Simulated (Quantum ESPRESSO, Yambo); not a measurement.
# Quasiparticle gap of SnI2 (1T monolayer) in Yambo, part 3 of 3

How does a plane-wave GW calculation on SnI2 (1T monolayer) run from the first input to the gap?

Quantum ESPRESSO 7.5 and Yambo 5.3.0; PBE and many-body steps on it, plane waves. Known limits of the many-body steps: not at the basis limit; no spin-orbit coupling.

So far. Step 3 (Bands along the symmetry lines): The gap is 2.048 eV, −0.003 eV from the run before at this level. Step 4 (Empty states on the mesh, 6×6×1 mesh, 172 bands): On this mesh the gap is 2.079 eV.

## Step 6: Screening and self-energy, 6×6×1 mesh, 172 bands, screening to 108.8 eV

G0W0 replaces the xc potential by the self-energy, built once from these orbitals. Only a window of levels is corrected, while the sums run over the empty bands that the input names.

This step: G0W0 on PBE, plane waves, norm-conserving pseudopotentials.

gw1.in

```
HF_and_locXC
gw0
dyson
ppa
em1d
rim_cut
rim_w
RandQpts= 3000000
RandGvec= 100 RL
CUTGeo= "slab z"
RandGvecW= 9 RL
EXXRLvcs= 84 Ry
VXCRLvcs= 336 Ry
Chimod= "HARTREE"
% BndsRnXp
 1 | 172 |
%
NGsBlkXp= 8 Ry
% LongDrXp
 1 | 1 | 0 |
%
% GbndRnge
 1 | 172 |
%
DysSolver= "n"
ExtendOut
PPAPntXp= 27.21138 eV
% QPkrange
 5 | 5 | 35 | 38 |
 1 | 1 | 35 | 38 |
%
```

Launch:

```console
$ OMP_NUM_THREADS=2 mpirun -n 4 yambo -F gw1.in -J gw1 -C gw1 > gw1.log
```

What it wrote:

```text
 Yambo, version 5.3.0

 [02] CORE Variables Setup
 =========================

  [... cell, symmetries and grids as in the set-up ...]

  [02.05] Energies & Occupations
  ==============================

  [X] === General ===
  [X] Electronic Temperature                        :  0.000000  0.000000 [eV K]
  [X] Bosonic    Temperature                        :  0.000000  0.000000 [eV K]
  [X] Finite Temperature mode                       : no
  [X] El. density                                   :  0.24787E+24 [cm-3]
  [X] Fermi Level                                   : -0.821485 [eV]

  [X] === Gaps and Widths ===
  [X] Conduction Band Min                           :  2.078552 [eV]
  [X] Valence Band Max                              :  0.000000 [eV]
  [X] Filled Bands                                  :   36
  [X] Empty Bands                                   :   37  172
  [X] Direct Gap                                    :  2.441304 [eV]
  [X] Direct Gap localized at k                     :  1
  [X] Indirect Gap                                  :  2.078552 [eV]
  [X] Indirect Gap between kpts                     :   5   1
  [X] Last valence band width                       :  0.565941 [eV]
  [X] 1st conduction band width                     :  1.473940 [eV]

 [03] Transferred momenta grid and indexing
 ==========================================

 IBZ Q-points                                      :   7
 BZ  Q-points                                      :   36

 K/Q-points units:
 rlu = crystal or reduced units; cc = cartesian coordinates; iku = interal k-units

 Q [1]          [rlu]:  0.000000  0.000000  0.000000
 Q [2]          [rlu]: -0.12891E-16  0.16667       0.0000
 Q [3]          [rlu]: -0.25783E-16  0.33333       0.0000
 Q [4]          [rlu]:  0.38674E-16 -0.50000       0.0000
 Q [5]          [rlu]:  0.166667  0.166667  0.000000
 Q [6]          [rlu]:  0.166667  0.333333  0.000000
 Q [7]          [rlu]:  0.333333  0.333333  0.000000

 [04] Coloumb potential Random Integration (RIM)
 ===============================================

 Performing RIM of v_slab

  [04.01] RIM initialization
  ==========================

  * Diagonal components only detected *

  8 x (sBL volume)        :  0.028120 [a.u.]
  sBZ random points       :  3000000
  Points outside the sBZ  :  24000829
  RL volume               :  0.126541 [a.u.]
  Integrated volume       :  0.126537 [a.u.]

  [04.02] RIM integrals
  =====================

  Gamma point sphere radius             :  0.032815 [a.u.]
  Points outside the sphere             :  2398884
  [Int_sBZ(q=0) 1/q^2]*(Vol_sBZ)^(-1/3) =:  7.410369
                                 should be <:  7.795600

  Summary of Coulomb integrals for non-metallic bands |Q|[au] RIM/Bare

  Q [1] 0.100000E-4 0.950584 * Q [2] 0.139756 0.964395
  Q [5] 0.242064 1.013996 * Q [3] 0.279511 1.016847
  Q [6] 0.369759 1.015623 * Q [4] 0.419267 1.013504
  Q [7] 0.484128 1.010954
  Non-periodic chartesian directions : none
  Optical renormalization            :  30.23562 [au]
  Polarizability dimension           : length

 [05] Coloumb potential CutOffslab
 =================================

 Cut directionsZ
 Slab Cutoff:Z
 Symmetry test passed : yes

 [06] Dipoles
 ============

  [06.01] Setup: observables and procedures
  =========================================

  [WARNING] [x,Vnl] slows the Dipoles computation. To neglect it rename the ns.kb_pp file

 [07] Dynamic Dielectric Matrix (PPA)
 ====================================

 [WR./gw1//ndb.pp]---------------------------------------------------------------
  Brillouin Zone Q/K grids (IBZ/BZ)                :    7   36    7   36
  RL vectors                                       :  29571 [WF]
  Coulomb cutoff potential                         : slab z
  Electronic Temperature                           :  0.000000 [K]
  Bosonic    Temperature                           :  0.000000 [K]
  PPA    diel. fun.  energies                      : Perdew, Burke & Ernzerhof(X)+Perdew, Burke & Ernzerhof(C)
  wavefunctions                                    : Perdew, Burke & Ernzerhof(X)+Perdew, Burke & Ernzerhof(C)
  Global Gauge                                     : length
  X matrix size                                    :   735
  X band range                                     :    1  172
  X e/h energy range                               : -1.000000 -1.000000 [eV]
  X Time ordering                                  : R
  X Hxc Kernel                                     : HARTREE
  X Drude frequency                                :  0.000000  0.000000
  X poles                                          :  100.0000 [o/o]
  RL vectors in the sum                            :  29571
  [r,Vnl] included                                 : yes
  Field direction                                  :  0.707107E-5  0.707107E-5   0.00000
  BZ energy Double Grid                            : no
  BZ energy DbGd points                            : 0
  BZ Q point size factor                           : -1.000000
  X Optical Averaged directions                    : none

 [08] Local Exchange-Correlation + Non-Local Fock
 ================================================

 [VXC] Plane waves :  203955
 [EXS] Plane waves :  25577

 QP @ state[ 1 ] K range:  1  1
 QP @ state[ 1 ] b range:   35   38
 QP @ state[ 2 ] K range:   5   5
 QP @ state[ 2 ] b range:   35   38

 [xc] Functional : Perdew, Burke & Ernzerhof(X)+Perdew, Burke & Ernzerhof(C)
 [xc] LIBXC used to calculate xc functional
  PP Number of Atomic Species                      :  2
  NLCC RL compoments                               :  203955
  PP Number of Atomic Species                      :  2
  NLCC RL compoments                               :  203955

 [xc] E_xc :  -61.44279 [Ha]
      E_xc :  -122.8856 [Ry]

  Local XC kind (lXC) : Perdew, Burke & Ernzerhof(X)+Perdew, Burke & Ernzerhof(C)
  Non-Local XC kind (nlXC) : Hartree-Fock

  Corrections @ K [1] :  [eV]
 <35|nlXC|35> = -16.12649 -0.37630E-17 <35|lXC|35> = -13.35435  0.18882E-15
 <36|nlXC|36> = -14.76073 -0.10583E-16 <36|lXC|36> = -12.87519 -0.23602E-16
 <37|nlXC|37> = -6.426975  0.59824E-18 <37|lXC|37> = -9.943308  0.18882E-15
 <38|nlXC|38> = -7.315343 -0.21715E-20 <38|lXC|38> = -11.07492  0.37763E-15

  Corrections @ K [5] :  [eV]
 <35|nlXC|35> = -15.92112  0.70012E-18 <35|lXC|35> = -13.00991  0.29503E-17
 <36|nlXC|36> = -15.45971 -0.22488E-17 <36|lXC|36> = -13.56981 -0.28323E-15
 <37|nlXC|37> = -7.227509 -0.66996E-18 <37|lXC|37> = -10.98829  0.73096E-30
 <38|nlXC|38> = -7.427661 -0.31910E-18 <38|lXC|38> = -11.16229  0.11801E-16

 [09] Dyson equation: Newton solver
 ==================================

  [09.01] RIM-W interpolation
  ===========================

  [WARNING] RIM-W works only for 2D semiconductors with slab cutoff
  Found compatible q grid: 2D
  q_min[ 1 ]:  0.16667      0.55689E-11   0.0000     [rlu]
   0.166667  0.083333  0.000000 [iku]
  q_min[ 2 ]:  0.58056E-11  0.16667       0.0000     [rlu]
  -0.68042E-11  0.16667       0.0000     [iku]
  G-vectors :   9
  G-vectors loaded:   61
  Number of interpolated frequencies:  2

  Evaluating coefficients q = 0
  Evaluating coefficients q = 0

  [09.02] RIM-W integrals
  =======================

  8 x (sBL volume)        :  0.028120 [a.u.]
  sBZ random points       :  3000000
  Points outside the sBZ  :  24000829
  RL volume               :  0.126541 [a.u.]
  Integrated volume       :  0.126537 [a.u.]

  [09.03] RIM integrals
  =====================

  Comparison between head Wc = W - v averages: < Wc > [au] RIM-W/RIM

   < -Wc [Q = 1] > 0.221096E-1 0.208161E-4 * < -Wc [Q = 2] > 0.004735 0.004605
   < -Wc [Q = 3] > 0.982813E-3 0.969059E-3 * < -Wc [Q = 4] > 0.350072E-3 0.347194E-3
   < -Wc [Q = 5] > 0.001397 0.001374 * < -Wc [Q = 6] > 0.484140E-3 0.479421E-3
   < -Wc [Q = 7] > 0.234229E-3 0.232452E-3

  Comparison between head Wc = W - v averages: < Wc > [au] RIM-W/RIM

   < -Wc [G = 1,G`=0] > 0.221096E-1 0.208161E-4 * < -Wc [G = 2,G`=0] >-0.001219 0.000000
   < -Wc [G = 3,G`=0] >-0.001218 0.000000 * < -Wc [G = 4,G`=0] >-0.311863E-4  0.00000
   < -Wc [G = 5,G`=0] >-0.312107E-4  0.00000 * < -Wc [G = 6,G`=0] > 0.108699E-3  0.00000
   < -Wc [G = 7,G`=0] > 0.108725E-3  0.00000 * < -Wc [G = 8,G`=0] >-0.961847E-5  0.00000
   < -Wc [G = 9,G`=0] >-0.961901E-5  0.00000

 [10] G0W0 (W PPA)
 =================

 [  GW  ] Bands range     :    1  172
 [GW/PPA] G damping       :  0.100000 [eV]

 QP @ state[ 1 ] K range:  1  1
 QP @ state[ 1 ] b range:   35   38
 QP @ state[ 2 ] K range:   5   5
 QP @ state[ 2 ] b range:   35   38

  Sc/G bands                                       :    1  172
  Sc/G damping                                     :  0.100000 ev
  Sc bands terminator                              : no
  Sx RL components                                 :  25577

  QP @ state[ 1 ] K range                          :  1  1
  QP @ state[ 1 ] b range                          :   35   38
  QP @ state[ 2 ] K range                          :   5   5
  QP @ state[ 2 ] b range                          :   35   38
  GF energies kind                                 : Perdew, Burke & Ernzerhof(X)+Perdew, Burke & Ernzerhof(C)
  GF WF`s kind                                     : Perdew, Burke & Ernzerhof(X)+Perdew, Burke & Ernzerhof(C)
  Xs energies kind                                 : Perdew, Burke & Ernzerhof(X)+Perdew, Burke & Ernzerhof(C)
  Xs WF`s kind                                     : Perdew, Burke & Ernzerhof(X)+Perdew, Burke & Ernzerhof(C)

 [14] Game Over & Game summary
```

Numbers from this step:

```yaml
g0w0_gap_on_the_points_computed: 3.358 eV
starting_gap_on_the_mesh: 2.079 eV
k_of_the_valence_top: 0.1667, 0.1667, 0
k_of_the_conduction_bottom: 0, 0, 0
least_direct_g0w0_gap_on_the_computed_points: 3.780 eV
z_at_the_valence_top: 0.7793
z_at_the_conduction_bottom: 0.7952
```

The gap on the mesh goes from 2.08 eV to 3.36 eV, a correction of +1.28 eV. The start differs from the 2.05 eV found before because the two sample other k points.

Limits: finite bands, cutoff and mesh; no spin-orbit coupling. v1 is the top filled band, c1 the lowest empty one. The levels before and after the correction (eV, zero at the valence-band top of each column):

```csv
,conduction bottom,valence top
Kohn-Sham,2.08,0.00
G0W0,3.36,0.00
```

```csv
,level,energy (eV)
Kohn-Sham,Γ v2,-0.941
Kohn-Sham,Γ v1,-0.363
Kohn-Sham,Γ c1,2.079
Kohn-Sham,Γ c2,2.946
Kohn-Sham,(0.167 0.167 0) v2,-1.063
Kohn-Sham,(0.167 0.167 0) v1,0.000
Kohn-Sham,(0.167 0.167 0) c1,3.034
Kohn-Sham,(0.167 0.167 0) c2,3.294
G0W0,Γ v2,-1.111
G0W0,Γ v1,-0.422
G0W0,Γ c1,3.358
G0W0,Γ c2,4.382
G0W0,(0.167 0.167 0) v2,-1.293
G0W0,(0.167 0.167 0) v1,0.000
G0W0,(0.167 0.167 0) c1,4.467
G0W0,(0.167 0.167 0) c2,4.750
```

## Step 7: Where the time went

Times are wall times on the hardware named with each run, good to a factor of about two.

```csv
step,time,memory (GiB)
ground state,43 s,2.0
bands along the symmetry lines,19 s,1.9
empty states on the mesh,77 s,2.1
```

## Step 8: Summary of results

```yaml
pbe_gap: 2.05 eV, indirect
g0w0_gap_on_the_mesh: 3.36 eV
g0w0_gap_over_the_zone_rigid_shift: 3.33 eV
gw_settings: 6×6×1 mesh, 172 bands, screening to 108.8 eV, Godby-Needs plasmon pole
known_limits: not at the basis limit; no spin-orbit coupling
```

In words: G0W0 moves the gap on the mesh from 2.08 eV to 3.36 eV (+1.28 eV), with Z of 0.78 and 0.80 at the edges. The mesh misses the band edges by 0.03 eV in all; a rigid shift gives 3.33 eV for the zone. Only 2 of the mesh's irreducible points were corrected, so a valley elsewhere could overtake. The dearest step here is «screening and self-energy». Bands and cutoff are finite, so the gap is not at the basis limit. The miss can reach some tenths of an eV and take either sign; the mesh is an error of its own. In the G0W0 run levels were corrected at 2 k points alone, so a gap called «on the mesh» is the least over those, and an edge elsewhere would be missed. The many-body steps are scalar-relativistic: spin-orbit coupling is not in them.

[Paths, hosts, dates, memory and timing lines, banners, echoed tables and standing remarks are left out of the program output.]

[Logs are printed without paths, hosts, clocks, repeated set-up lines and the standing remarks that a program may print on its own settings, such as how far it seeks lower states.]

[Runs of the session that timed out or met a known fault of the program may be left out.]

[Hosts, paths, dates, database ids (printed as entryN), source tags and the programs' standing remarks are cut or masked in the printed files.]
